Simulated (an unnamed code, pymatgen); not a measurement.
# What does Li3Sc2 look like in a diffractometer?

Space group R-3m (no. 166), a = 4.8989 Å, c = 14.9226 Å.

| site | atom | x | y | z |
| --- | --- | --- | --- | --- |
| 6c | Sc | 0 | 0 | 0.7883 |
| 3a | Li | 0 | 0 | 0 |
| 6c | Li | 2/3 | 1/3 | 0.7445 |

A made-up structure: cell and coordinates come from a PBEsol relaxation of a made-up starting structure.

Q: Which lines appear with Cu Kα (mean) X-rays, λ = 1.54184 Å between 5° and 90°, and how strong are they (lines of intensity 0.5 or more; isotropic B of 0.5 Å² (Sc) and 0.74 Å² (Li))?

```tsv
2θ (°)	d (Å)	I	hkl
17.832	4.9742	41.0	003
21.779	4.0808	8.4	101
24.131	3.6880	100.0	012
31.945	2.8016	23.8	104
36.114	2.4871	0.6	006
36.690	2.4494	68.9	110
36.820	2.4410	59.8	015
41.076	2.1974	24.7	113
43.071	2.1002	1.2	021
44.398	2.0404	16.6	202
47.747	1.9048	15.6	107
49.425	1.8440	6.0	024
52.430	1.7452	1.1	116
52.958	1.7290	18.4	205
53.676	1.7076	1.4	018
55.414	1.6581	3.1	009
57.833	1.5943	0.8	211
58.910	1.5677	12.4	122
61.687	1.5037	6.3	027
63.107	1.4732	5.1	214
66.068	1.4142	9.7	300
66.154	1.4126	17.0	125
66.410	1.4077	5.5	1 0 10
66.782	1.4008	0.7	208
68.314	1.3731	9.0	119
69.046	1.3603	4.1	303
73.256	1.2921	1.4	0 1 11
73.968	1.2815	6.8	217
76.623	1.2436	0.9	0 0 12
78.022	1.2247	5.5	220
78.342	1.2205	3.1	0 2 10
78.690	1.2160	0.8	128
80.822	1.1892	2.5	223
83.100	1.1623	4.0	312
84.838	1.1429	0.9	2 0 11
86.784	1.1222	1.8	134
88.095	1.1088	3.6	1 1 12
89.539	1.0947	6.4	315
89.773	1.0924	4.1	2 1 10
```

The strongest lines are 012 at 24.13°, 110 at 36.69° and 015 at 36.82°. Calculated with pymatgen: kinematic powder X-ray diffraction, neutral independent atoms without anomalous dispersion, Lorentz-polarisation factor of an unpolarised beam without monochromator. In this Laue class inequivalent planes fall at the same angle; a line is named by one strong member, which may differ between radiations.

Intensity goes as |F|² × multiplicity × Lorentz-polarisation factor, with F = Σ f exp(−B s²) × Σ exp 2πi(hx + ky + lz) over the elements, s = sin θ/λ (f in electrons):

| hkl | s (Å⁻¹) | Sc: f·T × phase sum | Li: f·T × phase sum | abs F | m | LP | I |
| --- | --- | --- | --- | --- | --- | --- | --- |
| 012 | 0.136 | 16.97 × (-5.32) | 1.95 × (5.63) | 79.3 | 6 | 42.9 | 100.0 |
| 006 | 0.201 | 14.79 × (-0.77) | 1.68 × (-2.87) | 16.2 | 2 | 18.1 | 0.6 |
| 101 | 0.123 | 17.43 × (1.43) | 2.03 × (-2.09) | 20.7 | 6 | 53.1 | 8.4 |

For 012, |F| is 66 % of what all atoms in phase would give; for 006 it is 16 %.

Predict the lines for neutrons of λ = 1.594 Å, 0° to 90° (lines of intensity 1 or more), with isotropic B of 0.81 Å² (Sc) and 0.95 Å² (Li).

```
2θ (°)   d (Å)      I     hkl
18.440  4.9742   32.4     003
22.525  4.0808    9.8     101
24.961  3.6880  100.0     012
33.056  2.8016   18.8     104
37.977  2.4494   24.4     110
38.113  2.4410   20.7     015
42.531  2.1974   37.5     113
44.605  2.1002    2.6     021
45.985  2.0404   30.3     202
49.468  1.9048   34.6     107
51.216  1.8440    8.1     024
54.897  1.7290   10.4     205
55.647  1.7076    2.9     018
57.460  1.6581    4.0     009
59.986  1.5943    3.0     211
61.112  1.5677   35.7     122
64.016  1.5037   21.6     027
65.503  1.4732   10.4     214
68.607  1.4142    8.2     300
68.697  1.4126   14.0     125
68.966  1.4077    4.1  1 0 10
69.357  1.4008    2.0     208
70.965  1.3731   16.6     119
71.735  1.3603   14.4     303
76.166  1.2921    1.9  0 1 11
76.916  1.2815   31.6     217
79.719  1.2436    5.0  0 0 12
81.199  1.2247    6.3     220
81.537  1.2205    3.1  0 2 10
81.906  1.2160    3.0     128
84.165  1.1892   11.2     223
85.600  1.1730    1.6     131
86.583  1.1623   20.2     312
88.432  1.1429    1.5  2 0 11
```

The strongest lines are 012 at 24.96°, 113 at 42.53° and 122 at 61.11°. These are simulated lines (pymatgen; kinematic powder neutron diffraction, constant wavelength, bound coherent scattering lengths of natural elements, Lorentz factor 1/(sin² θ cos θ), nuclear scattering alone). In this Laue class inequivalent planes fall at the same angle; a line is named by one strong member, which may differ between radiations.

Intensity goes as |F|² × multiplicity × Lorentz factor, with F = Σ b exp(−B s²) × Σ exp 2πi(hx + ky + lz) over the elements, s = sin θ/λ (b in fm):

| hkl | s (Å⁻¹) | Sc: b·T × phase sum | Li: b·T × phase sum | abs F | m | L | I |
| --- | --- | --- | --- | --- | --- | --- | --- |
| 012 | 0.136 | 12.11 × (-5.32) | -1.87 × (5.63) | 74.9 | 6 | 21.9 | 100.0 |
| 009 | 0.302 | 11.42 × (4.98) | -1.74 × (1.15) | 54.8 | 2 | 4.9 | 4.0 |
| 107 | 0.262 | 11.62 × (-5.96) | -1.78 × (7.32) | 82.3 | 6 | 6.3 | 34.6 |

For 012, |F| is 84 % of what all atoms in phase would give; for 009 it is 65 %.

Scattering powers: Sc Z = 21, b = 12.29 fm and Li Z = 3, b = -1.9 fm. Li scatters neutrons with a negative length.

Wall times of the underlying runs (Li3Sc2), all on 4 threads of Arm Neoverse V2, shared host:

| program | run | level | atoms | k-mesh | cutoff | wall time |
| --- | --- | --- | --- | --- | --- | --- |
| pymatgen | X-ray powder pattern | – | – | – | – | 1.2 s |
| pymatgen | neutron powder pattern | – | – | – | – | 1.2 s |
| unnamed code | cell relaxation | PBEsol | 5 | 7×7×7 | 420 eV | 6.5 s |

[Logs are printed without paths, hosts, clocks, repeated set-up lines and the standing remarks that a program may print on its own settings, such as how far it seeks lower states.]

[A formula made up here can match a known compound.]
